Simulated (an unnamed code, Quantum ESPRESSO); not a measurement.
# HfNb in the B2 ordering: electron–phonon coupling with Quantum ESPRESSO

What λ does ph.x give for HfNb in the B2 ordering, and how does it hang on the broadening?

Calculated with the unnamed code and Quantum ESPRESSO 7.5; DFT PBE, scalar-relativistic, plane waves, PAW, in the first sound run; inputs show where later runs differ.

Report form: the programs' logs are mostly left out.

The structure was built from a prototype and need not be the compound's stable phase.

## (1) Starting point

The structure is cubic, space group Pm-3m (No. 221). The conventional cell has a = 3.432 Å, b = 3.432 Å, c = 3.432 Å, α = 90.00°, β = 90.00°, γ = 90.00°. Hf has 8 Nb at 2.97 Å nearest. Nb has 8 Hf at 2.97 Å nearest. Farther neighbours are not listed.

Structure file:

```cif
data_structure
_symmetry_space_group_name_H-M 'P 1'
_symmetry_Int_Tables_number 1
_cell_length_a 3.4318
_cell_length_b 3.4318
_cell_length_c 3.4318
_cell_angle_alpha 90.000
_cell_angle_beta 90.000
_cell_angle_gamma 90.000
_cell_volume 40.42
loop_
_atom_site_label
_atom_site_type_symbol
_atom_site_fract_x
_atom_site_fract_y
_atom_site_fract_z
_atom_site_occupancy
Hf1 Hf 0.00000 0.00000 0.00000 1
Nb2 Nb 0.50000 0.50000 0.50000 1
```

## (2) Relaxing cell and atoms

The structure is brought to rest under this functional.

Input file input.yaml:

```yaml
crystal:
  lattice:
    - [3.43175, 0.0, 0.0]
    - [0.0, 3.43175, 0.0]
    - [0.0, 0.0, 3.43175]
  atoms:
    - { symbol: Hf, position: [0.0, 0.0, 0.0] }
    - { symbol: Nb, position: [0.5, 0.5, 0.5] }
kpoints:
  mp_grid: { grid: [8, 8, 8] }
hamiltonian:
  xc: pbe
scf:
  occupations: { method: gaussian, width: 0.1 }
output:
  forces: true
  stress: true
  eigenvalues: true
relax:
  adjacent_minimum: "off"
  f_tol: 0.005
  max_steps: 80
  cell: { stress_tol: 0.05 }
```

Command:

```console
$ dft run input.yaml --threads 4 --pin off --max-ram 8192MiB --backend cpu --events-out ev --progress --plain --runs-dir out
```

The job ended after 2.6 s (4 threads of Arm Neoverse V1, shared host; peak memory 0.36 GiB).

Step by step:

| step | energy less that of the first step (eV) | largest force component (eV/Å) | pressure (GPa) | volume (Å³) |
| --- | --- | --- | --- | --- |
| 1 | 0.0000 | 0.0000 | -1.20 | 40.42 |
| 2 | 0.0032 | 0.0000 | 2.31 | 39.36 |
| 3 | -0.0015 | 0.0000 | -0.02 | 40.05 |
| 4 | -0.0014 | 0.0000 | -0.02 | 40.05 |

The log counts 1 steps on a newly chosen plane-wave basis, not all of them marked here; energy and pressure can jump at such steps. Relaxation step 2 was tried and not accepted.

| conventional cell, symmetrised | before | after | change |
| --- | --- | --- | --- |
| a (Å) | 3.432 | 3.421 | -0.3 % |
| b (Å) | 3.432 | 3.421 | -0.3 % |
| c (Å) | 3.432 | 3.421 | -0.3 % |
| volume (Å³/atom) | 20.21 | 20.02 | -0.9 % |

Final coordinates:

```xyz
2
Lattice="3.4214 0.0000 0.0000 0.0000 3.4214 0.0000 0.0000 0.0000 3.4214" Properties=species:S:1:pos:R:3 pbc="T T T"
Hf    0.0000    0.0000    0.0000
Nb    1.7107    1.7107    1.7107
```

Numbers from this step:

- pressure: -0.02372 GPa
- volume per atom: 20.02 Å³
- metallic on mesh: yes
- gap on the k-mesh: 0 eV

The largest force is now zero by symmetry and the largest stress component 0.024 GPa.

## (3) Ground state with pw.x

ph.x needs a tightly converged ground state on the same k mesh; the cell is that of the step before.

This step: DFT PBE, scalar-relativistic, plane waves, GBRV ultrasoft pseudopotentials (Quantum ESPRESSO 7.5).

Input file pw.in:

```
 &control
    calculation='scf',
    prefix='x',
    outdir='./tmp',
    pseudo_dir='./pseudo',
    tprnfor=.true.,
    tstress=.true.,
 /
 &system
    ibrav=1,
    celldm(1)=6.4654563,
    nat=2,
    ntyp=2,
    ecutwfc=45.0,
    ecutrho=360.0,
    occupations='smearing',
    smearing='gaussian',
    degauss=0.01469973,
    nbnd=22,
 /
 &electrons
    conv_thr=1.0d-11,
    mixing_beta=0.5,
 /
ATOMIC_SPECIES
 Hf    178.4900  Hf.upf
 Nb     92.9064  Nb.upf
ATOMIC_POSITIONS crystal
 Hf     0.000000000   0.000000000   0.000000000
 Nb     0.500000000   0.500000000   0.500000000
K_POINTS automatic
 6 6 6 0 0 0
```

Command:

```console
$ OMP_NUM_THREADS=1 mpirun -n 4 pw.x -nk 4 -in pw.in > pw.x.log
```

Numbers from this step:

```
pressure : -0.132 GPa
```

With these potentials, mesh and smearing the cell is at -0.13 GPa.

## (4) Second program, linear response: Gaussian smearing of 0.2 eV

ph.x gives each mode's frequency and linewidth; λ of a mode follows from Gaussian double-delta sums over the k mesh, here at four widths.

Input file ph.in:

```
phonons and couplings
 &inputph
    prefix='x',
    outdir='./tmp',
    tr2_ph=1.0d-15,
    fildyn='x.dyn',
    fildvscf='dvscf',
    ldisp=.true.,
    nq1=2,
    nq2=2,
    nq3=2,
    electron_phonon='simple',
    el_ph_ngauss=0,
    el_ph_sigma=0.00734986,
    el_ph_nsigma=4,
    alpha_mix(1)=0.5,
    amass(1)=178.49,
    amass(2)=92.9064,
 /
```

Command:

```console
$ OMP_NUM_THREADS=1 mpirun -n 4 ph.x -nk 4 -in ph.in > ph.x.log
```

Numbers from this step:

```
highest frequency, solved or plainly interpolated : 155.2 cm⁻¹
```

As ph.x prints them, no sum rule imposed; at the zone centre the sum is no linewidth. Double-delta sums:

| q1 | q2 | q3 | star | mode | omega (meV) | lambda_q, sigma 0.1 eV | lambda_q, sigma 0.2 eV | lambda_q, sigma 0.3 eV | lambda_q, sigma 0.4 eV | half width at sigma 0.2 (meV) |
| --- | --- | --- | --- | --- | --- | --- | --- | --- | --- | --- |
| 0 | 0 | 0 | 1 | 1 | -0.7207 | 0 | 0 | 0 | 0 | 4.14e-5 |
| 0 | 0 | 0 | 1 | 2 | -0.7207 | 0 | 0 | 0 | 0 | 4.14e-5 |
| 0 | 0 | 0 | 1 | 3 | -0.7207 | 0 | 0 | 0 | 0 | 4.14e-5 |
| 0 | 0 | 0 | 1 | 4 | 19.24 | 0.0209 | 0.084 | 0.1091 | 0.1072 | 0.219 |
| 0 | 0 | 0 | 1 | 5 | 19.24 | 0.0209 | 0.084 | 0.1091 | 0.1072 | 0.219 |
| 0 | 0 | 0 | 1 | 6 | 19.24 | 0.0209 | 0.084 | 0.1091 | 0.1072 | 0.219 |
| 0 | 0 | -0.5 | 3 | 1 | 10.64 | 0.1772 | 0.1393 | 0.1506 | 0.1518 | 0.1112 |
| 0 | 0 | -0.5 | 3 | 2 | 10.64 | 0.1772 | 0.1393 | 0.1506 | 0.1518 | 0.1112 |
| 0 | 0 | -0.5 | 3 | 3 | 10.9 | 1.371 | 0.9308 | 0.7451 | 0.6444 | 0.7798 |
| 0 | 0 | -0.5 | 3 | 4 | 12.97 | 0.4122 | 0.2708 | 0.2058 | 0.1713 | 0.3209 |
| 0 | 0 | -0.5 | 3 | 5 | 13.62 | 0.4138 | 0.3123 | 0.2824 | 0.2628 | 0.4081 |
| 0 | 0 | -0.5 | 3 | 6 | 13.62 | 0.4138 | 0.3123 | 0.2824 | 0.2628 | 0.4081 |
| 0 | -0.5 | -0.5 | 3 | 1 | -9.706 | -1.02 | -0.9657 | -0.8714 | -0.7947 | 0.641 |
| 0 | -0.5 | -0.5 | 3 | 2 | -9.706 | -1.02 | -0.9657 | -0.8714 | -0.7947 | 0.641 |
| 0 | -0.5 | -0.5 | 3 | 3 | 12.57 | 0.0809 | 0.0969 | 0.1028 | 0.1088 | 0.1078 |
| 0 | -0.5 | -0.5 | 3 | 4 | 12.62 | 0.6384 | 0.5118 | 0.4528 | 0.4007 | 0.5739 |
| 0 | -0.5 | -0.5 | 3 | 5 | 12.62 | 0.6384 | 0.5118 | 0.4528 | 0.4007 | 0.5739 |
| 0 | -0.5 | -0.5 | 3 | 6 | 17.74 | 0.1532 | 0.1896 | 0.1593 | 0.1428 | 0.4203 |
| -0.5 | -0.5 | -0.5 | 1 | 1 | -6.212 | -2.973 | -2.672 | -2.959 | -2.856 | 0.7266 |
| -0.5 | -0.5 | -0.5 | 1 | 2 | -6.212 | -2.973 | -2.672 | -2.959 | -2.856 | 0.7266 |
| -0.5 | -0.5 | -0.5 | 1 | 3 | -6.212 | -2.973 | -2.672 | -2.959 | -2.856 | 0.7266 |
| -0.5 | -0.5 | -0.5 | 1 | 4 | 9.721 | 0.7477 | 0.4377 | 0.4138 | 0.3978 | 0.2914 |
| -0.5 | -0.5 | -0.5 | 1 | 5 | 9.721 | 0.7477 | 0.4377 | 0.4138 | 0.3978 | 0.2914 |
| -0.5 | -0.5 | -0.5 | 1 | 6 | 9.721 | 0.7477 | 0.4377 | 0.4138 | 0.3978 | 0.2914 |

## (5) Resistivity: Gaussian smearing of 0.2 eV

The cheapest meshes give a first estimate and the cost of a run.

This step: DFT PBE, scalar-relativistic, plane waves, PAW (unnamed code).

Input file input.yaml:

```yaml
crystal:
  lattice:
    - [3.4213721346, 0.0, 0.0]
    - [0.0, 3.4213721346, 0.0]
    - [0.0, 0.0, 3.4213721346]
  atoms:
    - { symbol: Hf, position: [0.0, 0.0, 0.0] }
    - { symbol: Nb, position: [0.5, 0.5, 0.5] }
kpoints:
  mp_grid: { grid: [4, 4, 4] }
hamiltonian:
  xc: pbe
scf:
  occupations: { method: gaussian, width: 0.2 }
output:
  eigenvalues: true
phonons:
  method: dfpt
  qmesh: [2, 2, 2]
  temperatures: { t_max: 1000, t_step: 50 }
  qpath:
    path:
      - [[0.0, 0.0, 0.0], [0.0, 0.5, 0.0], [0.5, 0.5, 0.0], [0.0, 0.0, 0.0], [0.5, 0.5, 0.5], [0.0, 0.5, 0.0]]
      - [[0.5, 0.5, 0.5], [0.5, 0.5, 0.0]]
    npoints: 10
  electrical_resistivity:
    mesh: [8, 8, 8]
    temperatures: [20.0, 50.0, 77.0, 100.0, 150.0, 200.0, 300.0, 400.0, 600.0, 800.0]
  electron_occupations: "off"
```

Command:

```console
$ dft run input.yaml --threads 4 --pin off --max-ram 8192MiB --backend cpu --events-out ev --progress --plain --runs-dir out
```

It took 11 s on 4 threads; peak memory 0.48 GiB.

The run ended with an error.

The program's message: “electrical resistivity: the mode of lowest frequency at the wavevector [-0.5000, -0.5000, -0.5000] is imaginary, -116.06 cm⁻¹ (written negative): the force constants describe an unstable lattice; rela …”

The run stops because a mode is imaginary on the scattering mesh, where no scattering rate is defined; denser k meshes, other smearings and, between solved wavevectors, finer q meshes show whether the instability is real.

## (6) Ground state with pw.x

This step: DFT PBE, scalar-relativistic, plane waves, GBRV ultrasoft pseudopotentials (Quantum ESPRESSO 7.5).

pw.in: that of step 3 with these lines changed.

```diff
@@ -31,2 +31,2 @@
 K_POINTS automatic
- 6 6 6 0 0 0
+ 8 8 8 0 0 0
```

The mesh is denser.

Command:

```console
$ OMP_NUM_THREADS=1 mpirun -n 4 pw.x -nk 4 -in pw.in > pw.x.log
```

Numbers from this step:

```
pressure : -0.2280 GPa
```

With these potentials, mesh and smearing the cell is at -0.23 GPa.

## (7) Second program, linear response: Gaussian smearing of 0.2 eV (run 2)

ph.in is that of step 4.

Command:

```console
$ OMP_NUM_THREADS=1 mpirun -n 4 ph.x -nk 4 -in ph.in > ph.x.log
```

Numbers from this step:

| Property | Result |
| --- | --- |
| highest frequency, solved or plainly interpolated | 157.9 cm⁻¹ |

As ph.x prints them, no sum rule imposed; at the zone centre the sum is no linewidth. Double-delta sums:

| q1 | q2 | q3 | star | mode | omega (meV) | lambda_q, sigma 0.1 eV | lambda_q, sigma 0.2 eV | lambda_q, sigma 0.3 eV | lambda_q, sigma 0.4 eV | half width at sigma 0.2 (meV) |
| --- | --- | --- | --- | --- | --- | --- | --- | --- | --- | --- |
| 0 | 0 | 0 | 1 | 1 | -0.6117 | 0 | 0 | 0 | 0 | 4.14e-5 |
| 0 | 0 | 0 | 1 | 2 | -0.6117 | 0 | 0 | 0 | 0 | 4.14e-5 |
| 0 | 0 | 0 | 1 | 3 | -0.6117 | 0 | 0 | 0 | 0 | 4.14e-5 |
| 0 | 0 | 0 | 1 | 4 | 19.58 | 0.007 | 0.1069 | 0.1211 | 0.112 | 0.2488 |
| 0 | 0 | 0 | 1 | 5 | 19.58 | 0.007 | 0.1069 | 0.1211 | 0.112 | 0.2488 |
| 0 | 0 | 0 | 1 | 6 | 19.58 | 0.007 | 0.1069 | 0.1211 | 0.112 | 0.2488 |
| 0 | 0 | -0.5 | 3 | 1 | 10.47 | 0.1347 | 0.1541 | 0.154 | 0.1481 | 0.1026 |
| 0 | 0 | -0.5 | 3 | 2 | 10.47 | 0.1347 | 0.1541 | 0.154 | 0.1481 | 0.1026 |
| 0 | 0 | -0.5 | 3 | 3 | 11.96 | 1.399 | 0.7688 | 0.6236 | 0.5561 | 0.667 |
| 0 | 0 | -0.5 | 3 | 4 | 13.92 | 0.233 | 0.1639 | 0.1429 | 0.1347 | 0.1928 |
| 0 | 0 | -0.5 | 3 | 5 | 14.87 | 0.2438 | 0.2101 | 0.202 | 0.1933 | 0.2821 |
| 0 | 0 | -0.5 | 3 | 6 | 14.87 | 0.2438 | 0.2101 | 0.202 | 0.1933 | 0.2821 |
| 0 | -0.5 | -0.5 | 3 | 1 | -9.354 | -1.458 | -1.117 | -0.9647 | -0.8694 | 0.5933 |
| 0 | -0.5 | -0.5 | 3 | 2 | -9.354 | -1.458 | -1.117 | -0.9647 | -0.8694 | 0.5933 |
| 0 | -0.5 | -0.5 | 3 | 3 | 12.35 | 0.1874 | 0.1972 | 0.1595 | 0.1364 | 0.1826 |
| 0 | -0.5 | -0.5 | 3 | 4 | 12.81 | 0.447 | 0.4914 | 0.4547 | 0.4054 | 0.4895 |
| 0 | -0.5 | -0.5 | 3 | 5 | 12.81 | 0.447 | 0.4914 | 0.4547 | 0.4054 | 0.4895 |
| 0 | -0.5 | -0.5 | 3 | 6 | 18.2 | 0.1141 | 0.1612 | 0.1578 | 0.1474 | 0.3241 |
| -0.5 | -0.5 | -0.5 | 1 | 1 | 5.957 | 3.882 | 3.698 | 3.34 | 2.964 | 0.7967 |
| -0.5 | -0.5 | -0.5 | 1 | 2 | 5.957 | 3.882 | 3.698 | 3.34 | 2.964 | 0.7967 |
| -0.5 | -0.5 | -0.5 | 1 | 3 | 5.957 | 3.882 | 3.698 | 3.34 | 2.964 | 0.7967 |
| -0.5 | -0.5 | -0.5 | 1 | 4 | 11.15 | 0.2798 | 0.3088 | 0.3006 | 0.2719 | 0.2333 |
| -0.5 | -0.5 | -0.5 | 1 | 5 | 11.15 | 0.2798 | 0.3088 | 0.3006 | 0.2719 | 0.2333 |
| -0.5 | -0.5 | -0.5 | 1 | 6 | 11.15 | 0.2798 | 0.3088 | 0.3006 | 0.2719 | 0.2333 |

For the highest frequency, solved or plainly interpolated, step 4 gave 155 cm⁻¹; this run, with k-mesh 8×8×8, gives 158 cm⁻¹.

## (8) Results

- phonon run of the rows without a label of their own: PBE, q 2×2×2, k 8×8×8

In words: In the run with Gaussian smearing of 0.2 eV: a mode at q = (0, -0.5, -0.5) is imaginary, 75.4i cm⁻¹, so the lattice is unstable on these meshes and at this level, and no λ is read from its Gaussian sums. Under gradient-corrected functionals ph.x can misplace modes where the density is low; no frozen-phonon run checks these frequencies. Spin–orbit coupling, left out here, matters for Hf. The structure was built by hand as an ordered model, and its stability against other phases was not tested.

[Logs are printed without paths, hosts, clocks, repeated set-up lines and the standing remarks that a program may print on its own settings, such as how far it seeks lower states.]

[Hosts, paths, dates, database ids (printed as entryN), source tags and the programs' standing remarks are cut or masked in the printed files.]
